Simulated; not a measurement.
# Cs3In (built on the sites of a database entry of Cs3Bi): phonon inputs changed

Which inputs matter for the phonons of Cs3In (built on the sites of a database entry of Cs3Bi), and which break the run?

Main program and level: unnamed code; DFT PBEsol, scalar-relativistic, plane waves, PAW.

This is a report of a sequence of runs, with most program output left out.

The structure was built from a prototype and need not be the compound's stable phase.

## Step 1: The structure

Symmetry: Fm-3m, No. 225, cubic system. Conventional cell: a = 9.615 Å, b = 9.615 Å, c = 9.615 Å, α = 90.00°, β = 90.00°, γ = 90.00°. Nearest to Cs lie 4 Cs at 4.16 Å and 4 In at 4.16 Å. Nearest to Cs lie 8 Cs at 4.16 Å. In has 8 Cs at 4.16 Å nearest. Farther neighbours are not listed.

Coordinates:

```cif
data_structure
_symmetry_space_group_name_H-M 'P 1'
_symmetry_Int_Tables_number 1
_cell_length_a 6.7987
_cell_length_b 6.7987
_cell_length_c 6.7987
_cell_angle_alpha 60.000
_cell_angle_beta 60.000
_cell_angle_gamma 60.000
_cell_volume 222.21
loop_
_atom_site_label
_atom_site_type_symbol
_atom_site_fract_x
_atom_site_fract_y
_atom_site_fract_z
_atom_site_occupancy
Cs1 Cs 0.25000 0.25000 0.25000 1
Cs2 Cs 0.75000 0.75000 0.75000 1
Cs3 Cs 0.50000 0.50000 0.50000 1
In4 In 0.00000 0.00000 0.00000 1
```

## Step 2: Zone-centre response

The cell comes from relaxations at this level that are not shown. The zone centre comes first: it holds the modes that light can see, as far as symmetry allows. No field response is asked, since the mesh shows no gap.

input.yaml

```yaml
crystal:
  lattice:
    - [0.0, 4.8073841754, 4.8073841754]
    - [4.8073841754, 0.0, 4.8073841754]
    - [4.8073841754, 4.8073841754, 0.0]
  atoms:
    - { symbol: Cs, position: [0.25, 0.25, 0.25] }
    - { symbol: Cs, position: [0.75, 0.75, 0.75] }
    - { symbol: Cs, position: [0.5, 0.5, 0.5] }
    - { symbol: In, position: [0.0, 0.0, 0.0] }
kpoints:
  mp_grid: { grid: [8, 8, 8] }
hamiltonian:
  xc: pbesol
scf:
  occupations: { method: methfessel_paxton, width: 0.2 }
output:
  eigenvalues: true
phonons:
  method: dfpt
```

Launch:

```sh
dft run input.yaml --threads 8 --pin off --max-ram 14336MiB --backend cpu --events-out ev --progress --plain --runs-dir out
```

The job ended after 16 s (8 threads of AMD EPYC 9B14 (Zen 4), shared host; peak memory 2 GiB).

Numbers from this step:

| Item | Value |
| --- | --- |
| volume per atom | 55.55 Å³ |
| gap on the k-mesh | 0 eV |
| sum-rule residual before enforcement | 3.79e-4 eV/Å² |
| point group | m-3m |
| highest optical mode at the zone centre (no LO-TO term) | 53.28 cm⁻¹ |
| lowest optical zone-centre mode | 34.38 cm⁻¹ |

Patterns of degenerate modes are one choice out of their space. The modes at Γ (shares of kinetic energy by element, %):

```csv
mode,frequency (cm⁻¹),symmetry,Cs %,In %
1,0.0,acoustic,78,22
2,0.0,acoustic,78,22
3,0.0,acoustic,78,22
4,34.4,T1u,38,62
5,34.4,T1u,38,62
6,34.4,T1u,38,62
7,45.9,T2g,100,0
8,45.9,T2g,100,0
9,45.9,T2g,100,0
10,53.3,T1u,84,16
11,53.3,T1u,84,16
12,53.3,T1u,84,16
```

Displacements in mode 4 (34.4 cm⁻¹), the largest set to 1:
```
Cs1  0.00  0.00 -0.07
Cs2  0.00  0.00 -0.07
Cs3 -0.03 -0.04 -0.72
In4  0.04  0.06  1.00
```

Displacements in mode 8 (45.9 cm⁻¹), the largest set to 1:
```
Cs1 -1.00  0.05  0.56
Cs2  1.00 -0.05 -0.56
Cs3  0.00  0.00  0.00
In4  0.00  0.00  0.00
```

Before it was imposed, the acoustic sum rule was missed by 3.8e-4 eV/Å². Small misses are needed for a sound result but don't prove that mesh and cutoff are converged. The lowest optical mode is real, 34.4 cm⁻¹.

## Step 3: Response at finite wavevector

Stability and thermal properties need the whole zone. Linear response on a 2×2×2 q mesh gives force constants as far as a supercell of that size would.

input.yaml, as its differences from that of step 2:

```diff
@@ -20 +20,8 @@
   method: dfpt
+  qmesh: [2, 2, 2]
+  temperatures: { t_max: 1000, t_step: 50 }
+  qpath:
+    path:
+      - [[0.0, 0.0, 0.0], [0.5, 0.0, 0.5], [0.625, 0.25, 0.625]]
+      - [[0.375, 0.375, 0.75], [0.0, 0.0, 0.0], [0.5, 0.5, 0.5], [0.5, 0.25, 0.75], [0.5, 0.0, 0.5]]
+    npoints: 10
```

Run time: 74 s. Hardware: 8 threads; peak memory 2.9 GiB.

This step gave:

```yaml
sum_rule_residual_before_enforcement: 3.78e-4 eV/Å²
lowest_frequency_on_the_path: -8.133 cm⁻¹
highest_frequency_on_the_path_or_at_a_solved_wavevector: 58.82 cm⁻¹
lowest_mode_on_the_q_mesh_acoustic_modes_at_gamma_apart: -6.06 cm⁻¹
```

Frequencies (cm⁻¹) solved at each irreducible wavevector; negative means imaginary. Frequencies by wavevector, by row:

```
q in reciprocal lattice units  star  mode 1  mode 2  mode 3  mode 4  mode 10  mode 11  mode 12
                        0 0 0     1       0       0       0    34.4     53.3     53.3     53.3
                     0 0 -0.5     4    12.2    12.2    21.2    25.7     46.3     51.4     51.4
                  0 -0.5 -0.5     3    -6.1    -6.1    30.5    31.5     50.1     58.8     58.8
```

Symmetry leaves 3 wavevectors to solve. The lowest mode among them, the acoustic zeros apart, lies at q = (0, -0.5, -0.5) and is slightly imaginary, 6.1i cm⁻¹, too near zero to call.

## Step 4: Test: field response on

The change under test: field response on. The response to a static field needs a gap. Against the base run the input also has no q mesh and a cap on SCF iterations.

input.yaml, the sections that differ from step 3:

```yaml
scf:
  occupations: { method: methfessel_paxton, width: 0.2 }
  max_iter: 80
phonons:
  method: dfpt
  dielectric: true
  rigid_motions: translations
# crystal, kpoints, hamiltonian, output: as in step 3
```

The job ended after 4 s (8 threads; peak memory 1.1 GiB).

The run ended with an error after its SCF cycle had converged; no result of it is taken.

The fault put into the input: a field response asked of a metal.

## Step 5: Test: a typed displacement of 0.03 Å

The change under test: a typed displacement of 0.03 Å. A short step drowns in force noise and a long one picks up anharmonic terms. Against the base run the input also has finite displacements, to which this key belongs, in place of linear response, in the unit cell.

input.yaml, as its differences from that of step 4:

```diff
@@ -16,3 +16,2 @@
   occupations: { method: methfessel_paxton, width: 0.2 }
-  max_iter: 80
 output:
@@ -20,4 +19,4 @@
 phonons:
-  method: dfpt
-  dielectric: true
-  rigid_motions: translations
+  method: fd
+  supercell: [1, 1, 1]
+  amplitude: 0.03
```

It took 9.1 s on 8 threads; peak memory 0.98 GiB; 65 s of CPU time.

This step gave:

```yaml
sum_rule_residual_before_enforcement: 2.48e-4 eV/Å²
highest_optical_mode_at_the_zone_centre_no_lo_to_term: 53.27 cm⁻¹
lowest_optical_zone_centre_mode: 34.37 cm⁻¹
```

Patterns of degenerate modes are one choice out of their space. Modes at Γ, with each element's share of the kinetic energy:

(Unchanged from step 2.)

With finite displacements and a typed displacement of 0.03 Å in place of linear response, the modes at Γ move by less than 0.1 cm⁻¹.

## Step 6: Results

* highest optical mode at the zone centre (no LO-TO term), base: 53.3 cm⁻¹
* lowest optical zone-centre mode, base: 34.4 cm⁻¹
* highest optical mode at the zone centre (no LO-TO term), a typed displacement of 0.03 Å: 53.3 cm⁻¹
* lowest optical zone-centre mode, a typed displacement of 0.03 Å: 34.4 cm⁻¹

**Reading.** With field response on the run ended with an error: a field response asked of a metal. With finite displacements and a typed displacement of 0.03 Å in place of linear response, the modes at Γ move by less than 0.1 cm⁻¹. With no gap, or one that is small against the smearing, the frequencies hang on the k mesh and the smearing, most of all near Kohn anomalies. Spin-orbit coupling is left out, which can matter for the heavy elements here. A phonon run warned that its eigensolver left some bands unconverged in a pass. The starting cell was built on a prototype and not taken from a measurement, so the phase need not exist. These are harmonic frequencies at zero temperature: anharmonic shifts, linewidths and thermal expansion are left out.

[Logs are printed without paths, hosts, clocks, repeated set-up lines and the standing remarks that a program may print on its own settings, such as how far it seeks lower states.]

[Hosts, paths, dates, database ids (printed as entryN), source tags and the programs' standing remarks are cut or masked in the printed files.]
